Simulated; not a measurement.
# Simulated STM of Mo(110)-(rectangular two-atom cell)-Li, hollow site, part 2 of 2

Wanted: filled- and empty-state images of Mo(110)-(rectangular two-atom cell)-Li, hollow site.

Plane-wave DFT, PBE, built-in PAW (the session's first sound run).

So far, work function, upper face (eV): step 2 (relaxation) 2.35; step 3 (images and spectra) 2.32.

## Step 4: Another functional: hamiltonian.xc = "lda"

This step: plane-wave DFT, LDA, built-in PAW; Tersoff-Hamann images, but for the change named below.

The geometry is kept and the functional is LDA; other changes against the main runs: but for the change named below files.

The input, input.yaml:

```yaml
crystal:
  lattice:
    - [4.4547727215, 0.0, 0.0]
    - [0.0, 3.15, 0.0]
    - [0.0, 0.0, 26.1268296122]
  atoms:
    - { symbol: Mo, position: [0.0, 0.0, 0.3253360674] }
    - { symbol: Mo, position: [0.5, 0.5, 0.3253360674] }
    - { symbol: Mo, position: [0.0, 0.5, 0.410588905] }
    - { symbol: Mo, position: [0.5, 0.0, 0.410588905] }
    - { symbol: Mo, position: [2.8681e-05, 0.0, 0.4961784732] }
    - { symbol: Mo, position: [0.5000296996, 0.5, 0.4964622075] }
    - { symbol: Mo, position: [-4.12077e-05, 0.5, 0.5781213379] }
    - { symbol: Mo, position: [0.4999308139, 0.0, 0.5823167991] }
    - { symbol: Li, position: [1.0000021079, 0.0, 0.6659454778] }
kpoints:
  mp_grid: { grid: [14, 20, 1] }
hamiltonian:
  xc: lda
scf:
  occupations: { method: fermi_dirac, width: 0.05 }
  convergence: { dr2_threshold: 1.0e-09 }
  n_extra_bands: 20
efield:
  axis: 3
  dipole_correction: true
  ramp_position: 0.97
  ramp_width: 0.06
output:
  band_densities: [{ e_range: [-0.5, 0] }, { e_range: [0, 0.5] }]
  write_potential: true
  write_density: true
  volumetric_format: npy
```

The run is started by

```console
> dft run input.yaml --threads 4 --pin off --max-ram 6144MiB --backend cpu --events-out ev --progress --plain --runs-dir out
```

Run time: 99 s. Hardware: 4 threads of Arm Neoverse V1, shared host; peak memory 2.7 GiB.

Numbers from this step:

- energy at zero smearing: -38939.2510 eV
- work function, upper face: 2.419 eV
- work function, lower face: 4.931 eV
- dipole along the normal: 0.1948 e·Å
- decay constant at -0.5 V: 0.8793 Å⁻¹
- decay constant at +0.5 V: 0.6856 Å⁻¹
- step between the vacuum levels: -2.512 eV

Tip height over the top atom over a1 and a2. Constant current at the density 1.626e-04 e/Å^3, sample bias -0.5 V.

Ten even steps from '_' (2.93 Å) to '@' (3.08 Å):
```
####******++++==--::::..______________..::::--==++++******##
######****++++==--::::..______________..::::--==++++****####
######****++++==--::::..______________..::::--==++++****####
########****++==----::..______________..::----==++****######
%%%%######**++====--::..______________..::--====++**######%%
%%%%%%####**++++==--::....__________....::--==++++**####%%%%
%%%%%%%%####**++==--::....__________....::--==++**####%%%%%%
@@@@%%%%####**++==--::....__________....::--==++**####%%%%@@
@@@@@@%%%%##**++==--::....__________....::--==++**##%%%%@@@@
@@@@@@@@%%##**++==--::::..__________..::::--==++**##%%@@@@@@
@@@@@@@@%%##**++++--::::..__________..::::--++++**##%%@@@@@@
@@@@@@@@%%####**++--::::..__________..::::--++**####%%@@@@@@
@@@@@@@@%%##**++++--::::..__________..::::--++++**##%%@@@@@@
@@@@@@@@%%##**++==--::::..__________..::::--==++**##%%@@@@@@
@@@@@@%%%%##**++==--::....__________....::--==++**##%%%%@@@@
@@@@%%%%####**++==--::....__________....::--==++**####%%%%@@
%%%%%%%%####**++==--::....__________....::--==++**####%%%%%%
%%%%%%####**++++==--::....__________....::--==++++**####%%%%
%%%%######**++====--::..______________..::--====++**######%%
########****++==----::..______________..::----==++****######
######****++++==--::::..______________..::::--==++++****####
######****++++==--::::..______________..::::--==++++****####
####******++++==--::::..______________..::::--==++++******##
##********++====--::::..______________..::::--====++********
```
Columns: a1 from 0 to 0.967; rows upwards: a2 from 0 to 0.958.

Tip height over the top atom over a1 and a2. Constant current at the density 7.740e-04 e/Å^3, sample bias +0.5 V.

Ten even steps from '0' (2.87 Å) to '9' (3.10 Å):
```
999887665432110001123456678899
999887665432110001123456678899
999887665432110001123456678899
999887665432100000123456678899
999987665432100000123456678999
999987665432100000123456678999
999987765432100000123456778999
999987765432100000123456778999
999987765432100000123456778999
999987765432100000123456778999
999987765422100000122456778999
999987765422100000122456778999
999987765422100000122456778999
999987765432100000123456778999
999987765432100000123456778999
999987765432100000123456778999
999987765432100000123456778999
999987665432100000123456678999
999987665432100000123456678999
999887665432100000123456678899
999887665432110001123456678899
999887665432110001123456678899
999887665432110001123456678899
999887665432110001123456678899
```
Columns: a1 from 0 to 0.967; rows upwards: a2 from 0 to 0.958.

The work function comes to 2.42 eV, +0.10 eV from the first level.

## Step 5: Another functional: hamiltonian.xc = "r2scan"

This step: plane-wave DFT, r2SCAN, built-in PAW; Tersoff-Hamann images, but for the change named below.

The geometry is kept and the functional is r2SCAN; other changes against the main runs: but for the change named below files and cutoff 420 → 500.

input.yaml: that of step 4 with these lines changed.

```diff
@@ -18,3 +18,3 @@
 hamiltonian:
-  xc: lda
+  xc: r2scan
 scf:
```

It took 3.7 min on 4 threads; peak memory 3.8 GiB; 15 min of CPU time.

Numbers from this step:

- energy at zero smearing: -39941.1574 eV
- work function, upper face: 2.225 eV
- work function, lower face: 4.686 eV
- dipole along the normal: 0.1909 e·Å
- decay constant at -0.5 V: 0.8589 Å⁻¹
- decay constant at +0.5 V: 0.6823 Å⁻¹
- step between the vacuum levels: -2.462 eV

Tip height over the top atom over a1 and a2. Constant current at the density 1.622e-04 e/Å^3, sample bias -0.5 V.

Ten even steps from '0' (2.92 Å) to '9' (3.09 Å):
```
766543200000234566
776543210001234567
776543210001234567
777643210001234677
887653210001235678
887654210001245678
888754210001245788
998764310001346789
998764310001346789
998764310001346789
999764321012346799
999864321012346899
999764321012346799
998764310001346789
998764310001346789
998764310001346789
888754210001245788
887654210001245678
887653210001235678
777643210001234677
776543210001234567
776543210001234567
766543200000234566
766543200000234566
```
Columns: a1 from 0 to 0.944; rows upwards: a2 from 0 to 0.958.

Tip height over the top atom over a1 and a2. Constant current at the density 5.570e-04 e/Å^3, sample bias +0.5 V.

Ten even steps from '0' (2.91 Å) to '9' (3.08 Å):
```
887654210001245678
887654210001245678
888654210001245688
988754210001245788
988754210001245788
998754210001245789
998764210001246789
998764210001246789
998764210001246789
998764210001246789
998764210001246789
998764210001246789
998764210001246789
998764210001246789
998764210001246789
998764210001246789
998764210001246789
998754210001245789
988754210001245788
988754210001245788
888654210001245688
887654210001245678
887654210001245678
887654210001245678
```
Columns: a1 from 0 to 0.944; rows upwards: a2 from 0 to 0.958.

The work function comes to 2.22 eV, -0.09 eV from the first level.

## Step 6: The same run with other settings

This step: plane-wave DFT, PBE, built-in PAW; Tersoff-Hamann images.

A run with a changed input: it repeats the earlier run that gave the images with kpoints.mp_grid.grid from [14, 20, 1] to [4, 5, 1]; its output block differs too.

input.yaml: that of step 5 with these lines changed.

```diff
@@ -16,5 +16,5 @@
 kpoints:
-  mp_grid: { grid: [14, 20, 1] }
+  mp_grid: { grid: [4, 5, 1] }
 hamiltonian:
-  xc: r2scan
+  xc: pbe
 scf:
```

Wall time 10 s (4 threads); peak memory 0.93 GiB.

| quantity | this run | earlier run | difference |
| --- | --- | --- | --- |
| work function, upper face (eV) | 2.433 | 2.318 | 0.11 |
| work function, lower face (eV) | 4.610 | 4.637 | -0.027 |
| dipole along the normal (e·Å) | 0.1688 | 0.1798 | -0.011 |
| decay constant at -0.5 V (Å⁻¹) | 0.8585 | 0.8411 | 0.017 |
| corrugation at -0.5 V, setpoint from 3 Å (Å) | 0.1347 | 0.1747 | -0.040 |
| decay constant at +0.5 V (Å⁻¹) | 0.6591 | 0.6608 | -0.0017 |
| corrugation at +0.5 V, setpoint from 3 Å (Å) | 0.1298 | 0.2480 | -0.12 |

What moves beyond 0.01 in its unit (for the dipole 0.5 % and 5e-5 e·Å, for corrugations under 0.1 Å a tenth of their size): dipole along the normal (-0.011 e·Å), corrugation at +0.5 V, setpoint from 3 Å (-0.118 Å), work function, upper face (+0.115 eV), corrugation at -0.5 V, setpoint from 3 Å (-0.04 Å) and work function, lower face (-0.0268 eV), among others.

The change shows in the results, which are not taken further.

## Step 7: A changed input: basis.xc_grid = 4

Another changed input: it repeats the earlier run that gave the images with basis.xc_grid to 4; its output block differs too.

input.yaml: that of step 6 with these lines changed.

```diff
@@ -16,3 +16,3 @@
 kpoints:
-  mp_grid: { grid: [4, 5, 1] }
+  mp_grid: { grid: [14, 20, 1] }
 hamiltonian:
@@ -33 +33,3 @@
   volumetric_format: npy
+basis:
+  xc_grid: 4
```

Wall time 1.7 min (4 threads); peak memory 2.9 GiB; 6.9 min of CPU time.

Numbers from this step:

```
energy at zero smearing        : -39848.4587 eV
work function, upper face      : 2.318 eV
work function, lower face      : 4.637 eV
dipole along the normal        : 0.1798 e·Å
decay constant at -0.5 V       : 0.8418 Å⁻¹
decay constant at +0.5 V       : 0.6616 Å⁻¹
step between the vacuum levels : -2.319 eV
```

Tip height over the top atom over a1 and a2. Constant current at the density 1.657e-04 e/Å^3, sample bias -0.5 V.

Ten even steps from '_' (2.91 Å) to '@' (3.09 Å):
```
######****++++==----::..______________..::----==++++****####
########****++==----::..______________..::----==++****######
########****++==----::..______________..::----==++****######
%%%%######**++====--::..______________..::--====++**######%%
%%%%%%####**++++==--::....__________....::--==++++**####%%%%
%%%%%%%%##****++==--::....__________....::--==++****##%%%%%%
@@@@%%%%####**++==--::....__________....::--==++**####%%%%@@
@@@@@@%%%%##**++==--::....__________....::--==++**##%%%%@@@@
@@@@@@%%%%##**++==--::::..__________..::::--==++**##%%%%@@@@
@@@@@@@@%%##****++----::..__________..::----++****##%%@@@@@@
@@@@@@@@%%####**++==--::..__________..::--==++**####%%@@@@@@
@@@@@@@@%%####**++==--::..__________..::--==++**####%%@@@@@@
@@@@@@@@%%####**++==--::..__________..::--==++**####%%@@@@@@
@@@@@@@@%%##****++----::..__________..::----++****##%%@@@@@@
@@@@@@%%%%##**++==--::::..__________..::::--==++**##%%%%@@@@
@@@@@@%%%%##**++==--::....__________....::--==++**##%%%%@@@@
@@@@%%%%####**++==--::....__________....::--==++**####%%%%@@
%%%%%%%%##****++==--::....__________....::--==++****##%%%%%%
%%%%%%####**++++==--::....__________....::--==++++**####%%%%
%%%%######**++====--::..______________..::--====++**######%%
########****++==----::..______________..::----==++****######
########****++==----::..______________..::----==++****######
######****++++==----::..______________..::----==++++****####
######****++++==--::::..______________..::::--==++++****####
```
Columns: a1 from 0 to 0.967; rows upwards: a2 from 0 to 0.958.

Tip height over the top atom over a1 and a2. Constant current at the density 6.871e-04 e/Å^3, sample bias +0.5 V.

Values in Å, 12 rows by 16 columns, each cell a mean:
```
3.09 3.08 3.06 3.03 2.99 2.94 2.91 2.88 2.87 2.89 2.92 2.96 3.01 3.04 3.07 3.09
3.10 3.09 3.06 3.03 2.99 2.94 2.90 2.88 2.87 2.89 2.92 2.96 3.01 3.04 3.07 3.09
3.10 3.09 3.06 3.03 2.99 2.94 2.90 2.88 2.87 2.89 2.92 2.96 3.01 3.05 3.08 3.10
3.10 3.09 3.07 3.03 2.99 2.94 2.90 2.87 2.87 2.88 2.92 2.96 3.01 3.05 3.08 3.10
3.11 3.10 3.07 3.03 2.99 2.94 2.90 2.87 2.86 2.88 2.92 2.96 3.01 3.05 3.08 3.10
3.11 3.10 3.07 3.03 2.99 2.94 2.90 2.87 2.86 2.88 2.92 2.96 3.01 3.05 3.09 3.10
3.11 3.10 3.07 3.03 2.99 2.94 2.90 2.87 2.86 2.88 2.92 2.96 3.01 3.05 3.08 3.10
3.11 3.09 3.07 3.03 2.99 2.94 2.90 2.87 2.87 2.88 2.92 2.96 3.01 3.05 3.08 3.10
3.10 3.09 3.07 3.03 2.99 2.94 2.90 2.87 2.87 2.88 2.92 2.96 3.01 3.05 3.08 3.10
3.10 3.09 3.06 3.03 2.99 2.94 2.90 2.88 2.87 2.89 2.92 2.96 3.01 3.05 3.08 3.09
3.09 3.08 3.06 3.03 2.99 2.94 2.90 2.88 2.87 2.89 2.92 2.96 3.01 3.04 3.07 3.09
3.09 3.08 3.06 3.03 2.99 2.94 2.91 2.88 2.87 2.89 2.92 2.96 3.01 3.04 3.07 3.09
```
Columns: a1 from 0 to 0.967; rows upwards: a2 from 0 to 0.958.

| quantity | this run | earlier run | difference |
| --- | --- | --- | --- |
| work function, upper face (eV) | 2.318 | 2.318 | -1.4e-4 |
| work function, lower face (eV) | 4.637 | 4.637 | -6.4e-6 |
| dipole along the normal (e·Å) | 0.1798 | 0.1798 | 1.1e-5 |
| decay constant at -0.5 V (Å⁻¹) | 0.8418 | 0.8411 | 6.9e-4 |
| corrugation at -0.5 V, setpoint from 3 Å (Å) | 0.1748 | 0.1747 | 4.5e-5 |
| decay constant at +0.5 V (Å⁻¹) | 0.6616 | 0.6608 | 7.7e-4 |
| corrugation at +0.5 V, setpoint from 3 Å (Å) | 0.2476 | 0.2480 | -4.5e-4 |

Nothing in the table moves by 0.01 in its unit (for the dipole 0.5 % and 5e-5 e·Å).

## Step 8: Summary of results

```yaml
work_function: 2.32 eV
filled_states_sample_bias_minus_0p1_v_setpoint_the_mean_density_at_3_a: corrugation 0.14 Å, highest over Mo
filled_states_sample_bias_minus_0p1_v_setpoint_the_mean_density_at_5_a: corrugation 0.032 Å, highest over Mo
filled_states_sample_bias_minus_0p5_v_setpoint_the_mean_density_at_3_a: corrugation 0.17 Å, highest over Mo
filled_states_sample_bias_minus_0p5_v_setpoint_the_mean_density_at_5_a: corrugation 0.048 Å, highest over Mo
filled_states_sample_bias_minus_1_v_setpoint_the_mean_density_at_3_a: corrugation 0.18 Å, highest over Mo
filled_states_sample_bias_minus_1_v_setpoint_the_mean_density_at_5_a: corrugation 0.048 Å, highest over Mo
empty_states_sample_bias_plus_0p1_v_setpoint_the_mean_density_at_3_a: corrugation 0.23 Å, highest over Mo
empty_states_sample_bias_plus_0p1_v_setpoint_the_mean_density_at_5_a: corrugation 0.062 Å, highest over Mo
empty_states_sample_bias_plus_0p5_v_setpoint_the_mean_density_at_3_a: corrugation 0.25 Å, highest over Mo
empty_states_sample_bias_plus_0p5_v_setpoint_the_mean_density_at_5_a: corrugation 0.056 Å, highest over Mo
empty_states_sample_bias_plus_1_v_setpoint_the_mean_density_at_3_a: corrugation 0.32 Å, highest over Mo
empty_states_sample_bias_plus_1_v_setpoint_the_mean_density_at_5_a: corrugation 0.069 Å, highest over Mo
```

**Reading.** The bright spots lie over Mo in the filled states and over Mo in the empty states, with corrugations from 0.032 to 0.32 Å. Between 3 and 5 Å the density falls as exp(−2κz) with κ from 0.61 to 0.84 Å⁻¹, so the current drops by a factor of 3.4 to 5.4 per ångström. Windows of 0.1 eV or less hold few states of the mesh, so their images are sensitive to sampling. The Tersoff-Hamann model takes an s-wave tip and leaves out forces between tip and sample. The in-plane cell was held at the value typed in, not relaxed. Spin-orbit coupling is left out, which matters for the bands of elements this heavy.

[Logs are printed without paths, hosts, clocks, repeated set-up lines and the standing remarks that a program may print on its own settings, such as how far it seeks lower states.]

[Hosts, paths, dates, database ids (printed as entryN), source tags and the programs' standing remarks are cut or masked in the printed files.]
